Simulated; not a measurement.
Computed results, one entry a study.

### Simulated STM of Pt(110)-(1x3)-Br, hollow site

The cell holds 16 atoms: 15 Pt and 1 Br. Cell: a = 11.760 Å, b = 2.772 Å, c = 23.570 Å, α = 90.0°, β = 90.0°, γ = 90.0°. Vacuum lies along c.

- method: plane-wave DFT, PBE, built-in PAW; Tersoff-Hamann images (and 1 further level or step)
- program: unnamed code
- settings of one run: cutoff 420 eV, 6×22×1 k-mesh, Fermi-Dirac occupations, smearing width 0.05 eV, surface Pt(110)-(1x3)-Br, hollow site, biases (-0.1, -0.5, -1, 0.1, 0.5, 1) V, heights (3, 5) Å
- cost: 4 runs, 21 min in all on 8 threads of Arm Neoverse N1, shared host (the runs of this entry)
- notes: This run has no spin polarisation although its electron count is odd. The program’s warnings: xc potential rough in thin density. Windows of 0.1 eV or less hold few states of the mesh, so their images are sensitive to sampling. The in-plane cell was held at the value typed in, not relaxed. Spin-orbit coupling is left out, which matters for the bands of elements this heavy.
- work function: 5.59 eV
- filled states, sample bias -0.1 V, setpoint the mean density at 3 Å: corrugation 1.4 Å, highest over Br
- filled states, sample bias -0.1 V, setpoint the mean density at 5 Å: corrugation 1.0 Å, highest over Br
- filled states, sample bias -0.5 V, setpoint the mean density at 3 Å: corrugation 1.9 Å, highest over Br
- filled states, sample bias -0.5 V, setpoint the mean density at 5 Å: corrugation 1.4 Å, highest over Br
- filled states, sample bias -1 V, setpoint the mean density at 3 Å: corrugation 2.0 Å, highest over Br
- filled states, sample bias -1 V, setpoint the mean density at 5 Å: corrugation 1.5 Å, highest over Br
- empty states, sample bias +0.1 V, setpoint the mean density at 3 Å: corrugation 1.7 Å, highest over Br
- empty states, sample bias +0.1 V, setpoint the mean density at 5 Å: corrugation 1.4 Å, highest over Br
- empty states, sample bias +0.5 V, setpoint the mean density at 3 Å: corrugation 1.9 Å, highest over Br
- empty states, sample bias +0.5 V, setpoint the mean density at 5 Å: corrugation 1.6 Å, highest over Br
- empty states, sample bias +1 V, setpoint the mean density at 3 Å: corrugation 2.0 Å, highest over Br
- empty states, sample bias +1 V, setpoint the mean density at 5 Å: corrugation 1.7 Å, highest over Br

The bright spots lie over Br in the filled states and over Br in the empty states, with corrugations from 1.0 to 2.0 Å. Between 3 and 5 Å the density falls as exp(−2κz) with κ from 1.23 to 1.43 Å⁻¹, so the current drops by a factor of 12 to 17 per ångström.

[Hosts, paths, dates, database ids (printed as entryN), source tags and the programs' standing remarks are cut or masked in the printed files.]
